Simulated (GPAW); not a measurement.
Computed results, one entry a study.

**GeSe (honeycomb monolayer): G0W0 with GPAW, start to end**

The cell holds 2 atoms: 1 Ge and 1 Se. Cell: a = 3.545 Å, b = 3.545 Å, c = 11.400 Å, α = 90.0°, β = 90.0°, γ = 120.0°. Vacuum lies along c.

```xyz
2
Lattice="3.5450 0.0000 0.0000 -1.7725 3.0701 0.0000 0.0000 0.0000 11.4000" Properties=species:S:1:pos:R:3
Ge    0.0000    2.0467    4.9764
Se    1.7725    1.0234    6.4235
```

| Quantity | Value |
| --- | --- |
| method | DFT, LDA, plane waves, PAW (and 1 further level or step) |
| program | GPAW 26.7.0 |
| settings of one run | cutoff 550 eV, GPAW PAW setups 1.2.1 data release, 9×9×1 k-mesh |
| cost | 4 runs, 5 min in all on 4 MPI ranks of Arm Neoverse V1, shared host (the runs of this entry) |
| notes | Values taken over the cell’s volume include its vacuum. The start is a generated structure, not a measured one. Limits: no spin-orbit coupling. Bands and cutoff are finite, so the gap is not at the basis limit. The miss can reach some tenths of an eV and take either sign; the mesh is an error of its own. |
| LDA gap | 2.12 eV, indirect |
| G0W0 gap on the mesh | 3.25 eV |
| GW settings | 12×12×1 mesh, 93 bands, screening to 48 eV, full frequency, Hilbert transform |
| known limits | not at the basis limit; no spin-orbit coupling |

G0W0 moves the gap on the mesh from 2.12 eV to 3.25 eV (+1.14 eV), with Z of 0.76 and 0.77 at the edges. Only 2 of the mesh's irreducible points were corrected, so a valley elsewhere could overtake.

[Paths, hosts, dates, memory and timing lines, banners, echoed tables and standing remarks are left out of the program output.]

[Logs are printed without paths, hosts, clocks, repeated set-up lines and the standing remarks that a program may print on its own settings, such as how far it seeks lower states.]

[Runs of the session that timed out or met a known fault of the program may be left out.]

[Hosts, paths, dates, database ids (printed as entryN), source tags and the programs' standing remarks are cut or masked in the printed files.]
